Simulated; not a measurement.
# How CsCl-type CsBr changes with atoms in the cell

Do the results settle as the cell grows, and how fast does the cost rise?

Computed with an electronic-structure code: Kohn-Sham DFT, PBEsol, PAW (set soft_2). Every run is a single point, with the atoms held where the recipe put them (cutoff of the plane-wave runs 420 eV, fixed occupations).

First member: CsCl-type CsBr (a = 4.29 Å), 2 x 2 x 3 conventional cells; ideal positions.

Last member: CsCl-type CsBr (a = 4.29 Å), 5 x 5 x 3 conventional cells; ideal positions.

The members:

```
atoms in the cell  reduced formula  atoms  valence electrons  k-mesh        basis  density (g/cm³)
               24             CsBr     24                192   1×1×1  plane waves             4.48
               54             CsBr     54                432   1×1×1  plane waves             4.48
              150             CsBr    150               1200   1×1×1  plane waves             4.48
```

The input of the first member, without its atom lines; other members have their own cell and atoms, and may differ in mesh, basis and outputs:

```yaml
crystal:
  lattice:
    - [8.58, 0.0, 0.0]
    - [0.0, 8.58, 0.0]
    - [0.0, 0.0, 12.87]
  atoms:
    [... 24 lines ...]
kpoints:
  mp_grid: { grid: [1, 1, 1] }
hamiltonian:
  xc: pbesol
scf:
  occupations: { method: fixed }
output:
  forces: true
  stress: true
  populations: true
  dos:
    method: { smearing: { sigma: 0.1 } }
    de: 0.1
    projected: { site_lists: { Br: [Br], Cs: [Cs] } }
  eigenvalues: true
  write_density: true
  write_potential: true
  volumetric_format: npy
```

Q: What do these runs give, and what do they cost?

Results; charges are mean Löwdin charges in e:

```
atoms in the cell  energy less the largest cell's (meV/atom)  pressure (GPa)  r.m.s. force (eV/Å)  gap (eV)  q(Br)  q(Cs)
               24                                       47.8        -0.00645                    0                4.29  -0.69  +0.77
               54                                        3.9          -0.424                    0                4.32  -0.65  +0.73
              150                                        0.0          -0.468                    0                4.32  -0.65  +0.74
```

The gap is that between the highest filled and lowest empty Kohn-Sham level on the run's k-points. The projection misses up to 0.042 e an atom, so the charges add up to more than the cell's charge.

Bonds in each cell, which the recipe sets and DFT didn't move; cutoffs follow each cell's own g(r) within set bounds (mean length in Å, and neighbours of the second kind about the first):

```
atoms in the cell  Br-Cs length  Br-Cs count
               24         3.715         8.00
               54         3.715         8.00
              150         3.715         8.00
```

Cost on 8 threads of AMD EPYC 7R43, shared host:

```
atoms in the cell  atoms              basis  k-mesh  SCF cycles     time  host memory (GiB)  Δ force from the first basis (meV/Å)
               24     24        plane waves   1×1×1           7      4 s               0.86                                     -
               24     24  support functions   1×1×1           9     41 s                2.3                                 0.067
               54     54        plane waves   1×1×1           6     18 s                2.1                                     -
               54     54  support functions   1×1×1           9     67 s                3.7                                  0.13
              150    150        plane waves   1×1×1           7  5.1 min                8.8                                     -
              150    150  support functions   1×1×1           9  6.1 min                7.6                                  0.11
```

Times include the outputs that each run asked for, on hosts shared with other jobs.

The energy per atom of the smallest cell lies 47.8 meV above that of the largest; what changes from cell to cell is the k-sampling. The two largest cells differ by 3.9 meV/atom. The gap goes from 4.29 eV at 24 to 4.32 eV at 150 atoms; some meshes are coarse and needn't hold the band edges. The mean charge on Br goes from -0.69 e at 24 to -0.65 e at 150 atoms. The pressure goes steadily from -0.0065 GPa at 24 to -0.47 GPa at 150 atoms. Support functions take 10 times the wall time of plane waves at 24 atoms and 1.2 times at 150 (the times hold unlike extra outputs; shared hosts, so rough). Along some axis the sampled length (cell times mesh) is the same in the first and the last member, so the sampling there doesn't improve.

Caveats: The levels lack spin–orbit coupling, which is large for the heavy elements here.

[Logs are printed without paths, hosts, clocks, repeated set-up lines and the standing remarks that a program may print on its own settings, such as how far it seeks lower states.]

[Hosts, paths, dates, database ids (printed as entryN), source tags and the programs' standing remarks are cut or masked in the printed files.]
